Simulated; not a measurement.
# Scatterers in a linear Al chain, part 3 of 4

Which defect blocks the current most, and in which spin?

DFT LDA, plane waves, PAW; relaxation of a chain's period (the session's first sound run).

So far, absolute moment (μB): step 4 (relaxing the junction, spin collinear, defect O set into …) 5.63.

**6. Relaxation of the scattering region, spin none, defect Li placed at the side, top site**

This step: DFT LDA, plane waves, PAW; relaxation of a junction in a chain, ends held.

System of this step: linear Al chain, Li placed at the side, top site. The cell holds 15 atoms: 14 Al and 1 Li. Its edges and angles: a = 7.500 Å, b = 7.500 Å, c = 33.454 Å, α = 90.0°, β = 90.0°, γ = 90.0°. Regions: held atoms, 8 atoms (8 Al); free atoms, 7 atoms (6 Al and 1 Li). Vacuum lies along a and b. The structure's axis is c.

7 atoms at the defect are free to relax, while 8 stay where the perfect chain has them, so that the ends still repeat as a lead.

Input file input.yaml:

```yaml
crystal:
  lattice:
    - [7.5, 0.0, 0.0]
    - [0.0, 7.5, 0.0]
    - [0.0, 0.0, 33.4536714016]
  atoms:
    - { symbol: Al, position: [0.5, 0.5, 0.0] }
    - { symbol: Al, position: [0.5, 0.5, 0.071428571] }
    - { symbol: Al, position: [0.5, 0.5, 0.142857143] }
    - { symbol: Al, position: [0.5, 0.5, 0.214285714] }
    - { symbol: Al, position: [0.5, 0.5, 0.285714286] }
    - { symbol: Al, position: [0.5, 0.5, 0.357142857] }
    - { symbol: Al, position: [0.5, 0.5, 0.428571429] }
    - { symbol: Al, position: [0.5, 0.5, 0.5] }
    - { symbol: Al, position: [0.5, 0.5, 0.571428571] }
    - { symbol: Al, position: [0.5, 0.5, 0.642857143] }
    - { symbol: Al, position: [0.5, 0.5, 0.714285714] }
    - { symbol: Al, position: [0.5, 0.5, 0.785714286] }
    - { symbol: Al, position: [0.5, 0.5, 0.857142857] }
    - { symbol: Al, position: [0.5, 0.5, 0.928571429] }
    - { symbol: Li, position: [0.5, 0.82204, 0.5] }
kpoints:
  mp_grid: { grid: [1, 1, 2] }
scf:
  occupations: { method: fermi_dirac, width: 0.05 }
hamiltonian:
  xc: lda
relax:
  constraints: [{ sites: [0, 1, 2, 3, 10, 11, 12, 13] }]
  f_tol: 0.03
  max_steps: 40
```

Launch:

```bash
> dft run input.yaml --threads 4 --pin off --max-ram 8192MiB --backend cpu --events-out ev --progress --plain --runs-dir out
```

Numbers of over 12 decimals in the logs are rounded to 6 here.

Log:

```text
Warning: crystal.symmetry: narrowed to the stabiliser of the relax constraints — unitary ops 4 → 2; lowered at sites 4, 10 (the operations that carried what is held of a site onto what its image site leaves free; the constrained walk keeps no symmetry that its constraints do not admit)
[...]
Crystal: 15 atoms, lattice volume = 1881.769 Å³
Basis set: ecut = 420 eV, 36823 PW (Γ)
Bands: 38, of which v1, the nominal top of the filled ones, is band 23 counted from 1 (22 counted from 0)
Symmetry: 2 space group operations
k-points: 2
[...]
SCF iter   1: F=—  HF=-7351.594739 eV  |F-HF|=—  |Δ(HF+E_count)|=         —  Δρ=2.09e-3  dr2=7.23e-1  ethr=1.77e-3  ⟨swp⟩=22.5  Hψ=517  notcnv=0
[...]
SCF iter   6: F=-7351.554627 eV  HF=-7351.554630 eV  |F-HF|=2.24e-6  |Δ(HF+E_count)|=   1.52e-6  Δρ=7.64e-6  dr2=4.38e-6  ethr=5.00e-8  ⟨swp⟩=4.5  Hψ=230  notcnv=0
SCF 1 converged in 6 iterations: F = -7351.554627 eV  dr2 = 4.38e-6
[...]
relax step   1: F+E_penalty+E_count = -7351.55462744 eV  Δ(F+E_penalty+E_count) = +0.000e0 eV  max|allowed force component| = 8.655e-1 eV/Å  Δτ_max = 0.0000 Å  (6 SCF iters, dr2 threshold 2.25e-5 eV, accepted)
[...]
SCF iter   5: F=-7351.671593 eV  HF=-7351.671602 eV  |F-HF|=9.15e-6  |Δ(HF+E_count)|=   2.28e-5  Δρ=1.20e-5  dr2=1.21e-5  ethr=1.04e-7  ⟨swp⟩=3.0  Hψ=281  notcnv=0
SCF 2 converged in 5 iterations: F = -7351.671593 eV  dr2 = 1.21e-5
relax step   2: F+E_penalty+E_count = -7351.67159333 eV  Δ(F+E_penalty+E_count) = -1.170e-1 eV  max|allowed force component| = 3.547e-1 eV/Å  Δτ_max = 0.1761 Å  (5 SCF iters, dr2 threshold 4.68e-5 eV, accepted)
[...]
SCF iter   5: F=-7351.792956 eV  HF=-7351.792961 eV  |F-HF|=4.03e-6  |Δ(HF+E_count)|=   8.80e-7  Δρ=9.40e-6  dr2=6.59e-6  ethr=1.75e-8  ⟨swp⟩=4.0  Hψ=289  notcnv=0
SCF 3 converged in 5 iterations: F = -7351.792956 eV  dr2 = 6.59e-6
relax step   3: F+E_penalty+E_count = -7351.79295648 eV  Δ(F+E_penalty+E_count) = -1.214e-1 eV  max|allowed force component| = 3.255e-1 eV/Å  Δτ_max = 0.1999 Å  (5 SCF iters, dr2 threshold 7.86e-6 eV, accepted)
[...]
relax step   4: F+E_penalty+E_count = -7351.94975516 eV  Δ(F+E_penalty+E_count) = -1.568e-1 eV  max|allowed force component| = 2.840e-1 eV/Å  Δτ_max = 0.1950 Å  (6 SCF iters, dr2 threshold 1.78e-5 eV, accepted)
[...]
relax step   5: F+E_penalty+E_count = -7352.08328678 eV  Δ(F+E_penalty+E_count) = -1.335e-1 eV  max|allowed force component| = 1.952e-1 eV/Å  Δτ_max = 0.1903 Å  (5 SCF iters, dr2 threshold 6.14e-5 eV, accepted)
[...]
relax step   6: F+E_penalty+E_count = -7352.11447433 eV  Δ(F+E_penalty+E_count) = -3.119e-2 eV  max|allowed force component| = 1.182e-1 eV/Å  Δτ_max = 0.1942 Å  (6 SCF iters, dr2 threshold 1.80e-5 eV, accepted)
[...]
relax step   7: F+E_penalty+E_count = -7352.12512353 eV  Δ(F+E_penalty+E_count) = -1.065e-2 eV  max|allowed force component| = 2.556e-2 eV/Å  Δτ_max = 0.0924 Å  (6 SCF iters, dr2 threshold 5.13e-6 eV, accepted)
[...]
relax step   8: F+E_penalty+E_count = -7352.12512411 eV  Δ(F+E_penalty+E_count) = -5.729e-7 eV  max|allowed force component| = 2.551e-2 eV/Å  Δτ_max = 0.0000 Å  (3 SCF iters, accepted)
SCF iter   1: F=—  HF=-7352.126388 eV  |F-HF|=—  |Δ(HF+E_count)|=         —  Δρ=2.41e-4  dr2=3.73e-3  ethr=2.52e-4  ⟨swp⟩=3.0  Hψ=166  notcnv=0  defer=1
[...]
SCF iter   6: F=-7352.126124 eV  HF=-7352.126124 eV  |F-HF|=5.63e-8  |Δ(HF+E_count)|=   3.37e-8  Δρ=9.35e-7  dr2=7.93e-8  ethr=2.22e-10  ⟨swp⟩=5.5  Hψ=258  notcnv=0
SCF 9 converged in 6 iterations: F = -7352.126124 eV  dr2 = 7.93e-8
relax step   9: F+E_penalty+E_count = -7352.12612440 eV  Δ(F+E_penalty+E_count) = -1.000e-3 eV  max|allowed force component| = 1.028e-2 eV/Å  Δτ_max = 0.0368 Å  (6 SCF iters, accepted)
SCF converged after 6 iterations
Free energy (F): -7352.126124 eV
[...]
Internal energy: -7351.970371 eV  (E = F + TS)
E sigma→0 (E₀):  -7352.048248 eV
Entropy (-TS):   -0.155754 eV (-10.384 meV/atom)
Fermi energy:    -2.506920 eV
[...]
--- Forces (eV/Å), atoms counted from 1 ---
  atom   1  Al     0.00000000     0.00897214     0.00207420
  atom   2  Al     0.00000000    -0.06221112    -0.00147281
  atom   3  Al     0.00000000     0.12590327    -0.05897029
  atom   4  Al     0.00000000    -0.08828326     0.48635582
  atom   5  Al     0.00000000     0.00677869    -0.00886536
  atom   6  Al     0.00000000    -0.00015570     0.00739772
  atom   7  Al     0.00000000     0.00093664     0.00450103
  atom   8  Al     0.00000000    -0.00327800    -0.00167370
  atom   9  Al     0.00000000     0.00227180    -0.01027609
  atom  10  Al     0.00000000    -0.00247472     0.00808557
  atom  11  Al     0.00000000     0.05278643    -0.46095617
  atom  12  Al     0.00000000    -0.07142846     0.04965580
  atom  13  Al     0.00000000     0.03011821    -0.02653935
  atom  14  Al     0.00000000     0.00039131     0.00249206
  atom  15  Li     0.00000000    -0.00035463     0.00821571
  max |Σ_I F_I| component: 2.74e-5 eV/Å
--- Relaxed structure (9 steps of the walk, 9 accepted, 0 SCFs on fresh bases) ---
  F+E_penalty+E_count = -7352.12612440 eV   max|allowed force component| = 1.028e-2 eV/Å
  atoms:
    - { symbol: Al, position: [0.5, 0.5, 0.0] }
    - { symbol: Al, position: [0.5, 0.5, 0.071429] }
    - { symbol: Al, position: [0.5, 0.5, 0.142857143] }
    - { symbol: Al, position: [0.5, 0.5, 0.214286] }
    - { symbol: Al, position: [0.5, 0.549278, 0.287286] }
    - { symbol: Al, position: [0.5, 0.485670, 0.360570] }
    - { symbol: Al, position: [0.5, 0.555392, 0.433645] }
    - { symbol: Al, position: [0.5, 0.393231, 0.499142] }
    - { symbol: Al, position: [0.5, 0.530364, 0.566907] }
    - { symbol: Al, position: [0.5, 0.474566, 0.640278] }
    - { symbol: Al, position: [0.5, 0.5, 0.714285714] }
    - { symbol: Al, position: [0.5, 0.5, 0.785714] }
    - { symbol: Al, position: [0.5, 0.5, 0.857143] }
    - { symbol: Al, position: [0.5, 0.5, 0.928571] }
    - { symbol: Li, position: [0.5, 0.764082, 0.502114] }
```

Elapsed: 31 s, on 4 threads of Arm Neoverse N1, shared host; peak memory 1.3 GiB.

Step by step:

```csv
step,energy less that of the first step (eV),largest force component (eV/Å)
1,0.0000,0.8655
2,-0.1170,0.3547
3,-0.2383,0.3255
4,-0.3951,0.2840
5,-0.5287,0.1952
6,-0.5598,0.1182
7,-0.5705,0.0256
8,-0.5705,0.0255
9,-0.5715,0.0103
```

The atoms that moved most (Å):

```csv
atom,dx,dy,dz,length
Al8,0.000,-0.801,-0.029,0.801
Al7,0.000,0.415,0.170,0.449
Li15,0.000,-0.435,0.071,0.440
Al5,0.000,0.370,0.053,0.373
Al9,0.000,0.228,-0.151,0.273
Al10,0.000,-0.191,-0.086,0.209
Al6,0.000,-0.107,0.115,0.157
```

The relaxed structure:

```cif
data_structure
_symmetry_space_group_name_H-M 'P 1'
_symmetry_Int_Tables_number 1
_cell_length_a 7.5000
_cell_length_b 7.5000
_cell_length_c 33.4537
_cell_angle_alpha 90.000
_cell_angle_beta 90.000
_cell_angle_gamma 90.000
_cell_volume 1881.77
loop_
_atom_site_label
_atom_site_type_symbol
_atom_site_fract_x
_atom_site_fract_y
_atom_site_fract_z
_atom_site_occupancy
Al1 Al 0.50000 0.50000 0.00000 1
Al2 Al 0.50000 0.50000 0.07143 1
Al3 Al 0.50000 0.50000 0.14286 1
Al4 Al 0.50000 0.50000 0.21429 1
Al5 Al 0.50000 0.54928 0.28729 1
Al6 Al 0.50000 0.48567 0.36057 1
Al7 Al 0.50000 0.55539 0.43365 1
Al8 Al 0.50000 0.39323 0.49914 1
Al9 Al 0.50000 0.53036 0.56691 1
Al10 Al 0.50000 0.47457 0.64028 1
Al11 Al 0.50000 0.50000 0.71429 1
Al12 Al 0.50000 0.50000 0.78571 1
Al13 Al 0.50000 0.50000 0.85714 1
Al14 Al 0.50000 0.50000 0.92857 1
Li15 Li 0.50000 0.76408 0.50211 1
```

This step gave:

| Property | Result |
| --- | --- |
| energy at zero smearing | -7352.0482 eV |

The largest force component on a free atom ends at 0.010 eV/Å, under the limit of 0.03. Li ends nearest to Al at 2.77 Å, Al at 2.78 Å and Al at 2.79 Å. 1 atom of the wire itself, hydrogen apart, moved by over 0.45 Å, up to 0.80 Å.

**7. Transmission between the leads**

This step: DFT LDA, plane waves, PAW; transmission of a junction in a chain.

The transmission is computed for this geometry, without spin, unlike the transmission run before.

Input file input.yaml:

```yaml
crystal:
  lattice:
    - [7.5, 0.0, 0.0]
    - [0.0, 7.5, 0.0]
    - [0.0, 0.0, 33.4536714016]
  atoms:
    - { symbol: Al, position: [0.5, 0.5, 0.0] }
    - { symbol: Al, position: [0.5, 0.5, 0.071428571] }
    - { symbol: Al, position: [0.5, 0.5, 0.142857143] }
    - { symbol: Al, position: [0.5, 0.5, 0.214285714] }
    - { symbol: Al, position: [0.5, 0.5492782111, 0.287286382] }
    - { symbol: Al, position: [0.5, 0.4856704169, 0.3605702659] }
    - { symbol: Al, position: [0.5, 0.5553920828, 0.4336454784] }
    - { symbol: Al, position: [0.5, 0.393230509, 0.4991417529] }
    - { symbol: Al, position: [0.5, 0.5303641884, 0.5669069697] }
    - { symbol: Al, position: [0.5, 0.4745658458, 0.6402783952] }
    - { symbol: Al, position: [0.5, 0.5, 0.714285714] }
    - { symbol: Al, position: [0.5, 0.5, 0.785714286] }
    - { symbol: Al, position: [0.5, 0.5, 0.857142857] }
    - { symbol: Al, position: [0.5, 0.5, 0.928571429] }
    - { symbol: Li, position: [0.5, 0.764081999, 0.5021137558] }
kpoints:
  mp_grid: { grid: [1, 1, 4] }
scf:
  occupations: { method: fermi_dirac, width: 0.05 }
hamiltonian:
  xc: lda
output:
  transmission:
    e_range: [-2, 2]
    de: 0.035
    kmesh: [1, 1]
    reduced_basis: true
    leads: [[13, 0]]
  dos: { projected: true, e_range: [-4, 3] }
  write_potential: true
  write_density: true
  volumetric_format: npy
```

Log:

```text
[...]
Crystal: 15 atoms, lattice volume = 1881.769 Å³
Basis set: ecut = 420 eV, 36823 PW (Γ)
Bands: 38, of which v1, the nominal top of the filled ones, is band 23 counted from 1 (22 counted from 0)
Symmetry: 2 space group operations
[...]
k-points: 3 of 4 (time reversal used)
[...]
SCF iter   1: F=—  HF=-7352.169449 eV  |F-HF|=—  |Δ(HF+E_count)|=         —  Δρ=2.21e-3  dr2=6.23e-1  ethr=1.77e-3  ⟨swp⟩=20.3  Hψ=807  notcnv=0
[...]
SCF iter   9: F=-7352.125516 eV  HF=-7352.125516 eV  |F-HF|=1.52e-8  |Δ(HF+E_count)|=   1.72e-8  Δρ=3.97e-7  dr2=2.04e-8  ethr=2.22e-10  ⟨swp⟩=10.3  Hψ=317  notcnv=0
SCF 1 converged in 9 iterations: F = -7352.125516 eV  dr2 = 2.04e-8
[...]
transmission: 42 of 252 steps passed
transmission: 84 of 252 steps passed
[...]
transmission: 252 of 252 steps passed
WARN: The output density's exchange-correlation potential varies sharply where the density is thin. Do not read a vacuum level from v_tot or v_xc, or from such a field of the output density. On a cell that repeats whose density bears no net charge and no dipole along the vacuum's axis use v_es (v_loc + v_h of the components); under efield.dipole_correction with no amplitude use v_es + v_field, which holds any externa [...]
SCF converged after 9 iterations
Free energy (F): -7352.125516 eV
[...]
Internal energy: -7351.970233 eV  (E = F + TS)
E sigma→0 (E₀):  -7352.047874 eV
Entropy (-TS):   -0.155283 eV (-10.352 meV/atom)
Fermi energy:    -2.503099 eV
[...]
--- Band table (eV) ---
  k-point 0: bands = [... 19 lower, -2.7675, -2.7276, -2.5437, -2.5204, -2.3953, -2.3452, -2.0090, -1.9476, ... 11 higher]
  k-point 1: bands = [... 19 lower, -2.7834, -2.6761, -2.6333, -2.4872, -2.4135, -2.2374, -2.1347, -1.9262, ... 11 higher]
  k-point 2: bands = [... 19 lower, -2.7308, -2.7040, -2.6136, -2.5654, -2.2976, -2.2617, -2.1146, -2.0647, ... 11 higher]
--- Transmission ---
  basis      : 497 plane waves across, 42 finite elements along
  points     : 1, standing for a mesh of 1 x 1
  unconverged: the k-mesh may be too coarse, since an axis without vacuum has one point: set a kmesh with more there, and mesh_tolerance
[...]
crystal 0  : Al1, at the sites [13, 0], period 2.3895 Å, over 19.12 Å; its Hamiltonian steps by up to 17.9 meV
[...]
filled         : 9.3 meV over the level at which it is neutral
    channels       : 2.000000e0 a spin
[...]
junction   : crystal 0 to crystal 0, -0.50 to 30.57 Å
    transmission   : 1.837560e0 a spin
    error estimate : 9.858917e-4 a spin from the reduction of the transverse basis, at the most 1.979933e-3 at -0.355000 eV
    conductance    : 2.5317e14 S/m² at 300 K (2.5319e14 on every other energy)
    error estimate : 0.0 % from the energy spacing and 0.0 % from band edges of the leads and from resonances (wavevectors taken as independent; lower de), 0.0 % from the reduction of the transverse basis, 0.6 % from the steps of its leads' Hamiltonians or their offsets (lay more layers), 0.2 % from the distance to neutral
    resistance     : 3.2006e-4 Ω µm² beyond half of each lead's own
```

Elapsed: 54 s, on 4 threads; peak memory 1.4 GiB; 3.2 min of CPU time.

This step gave:

```
energy at zero smearing                                      : -7352.0479 eV
transmission at the energy nearest the Fermi level, one spin : 1.838
step of the lead's Hamiltonian                               : 17.9 meV
conductance of the junction                                  : 1.838 G₀
```

Table of transmission, one spin by energy, zero at the Fermi level:

energy (eV), transmission, one spin and a bar:
```
   -2.000       0.92 ############
   -1.790       0.79 ##########
   -1.615       0.63 ########
   -1.405       0.36 #####
   -1.195       0.00 
   -0.985       0.00 
   -0.810       0.00 
   -0.600       0.00 
   -0.390       0.03 
   -0.215       1.73 ######################
   -0.005       1.84 ########################
    0.205       1.88 ########################
    0.415       1.87 ########################
    0.590       1.87 ########################
    0.800       1.94 #########################
    0.975       2.33 ##############################
    1.010       2.29 #############################
    1.185       1.83 ########################
    1.395       2.07 ###########################
    1.605       2.21 ############################
    1.815       2.25 #############################
```

Table of open channels of the lead, one spin by energy, zero at the Fermi level:

```csv
energy (eV),"open channels of the lead, one spin"
-2.000,1
-1.790,1
-1.615,1
-1.405,1
-1.195,0
-0.985,0
-0.810,0
-0.600,0
-0.390,2
-0.215,2
-0.005,2
0.205,2
0.415,2
0.590,2
0.800,2
1.010,3
1.185,3
1.395,3
1.605,3
1.815,3
```

(Continued in part 4 of 4.)

[Logs are printed without paths, hosts, clocks, repeated set-up lines and the standing remarks that a program may print on its own settings, such as how far it seeks lower states.]

[Hosts, paths, dates, database ids (printed as entryN), source tags and the programs' standing remarks are cut or masked in the printed files.]
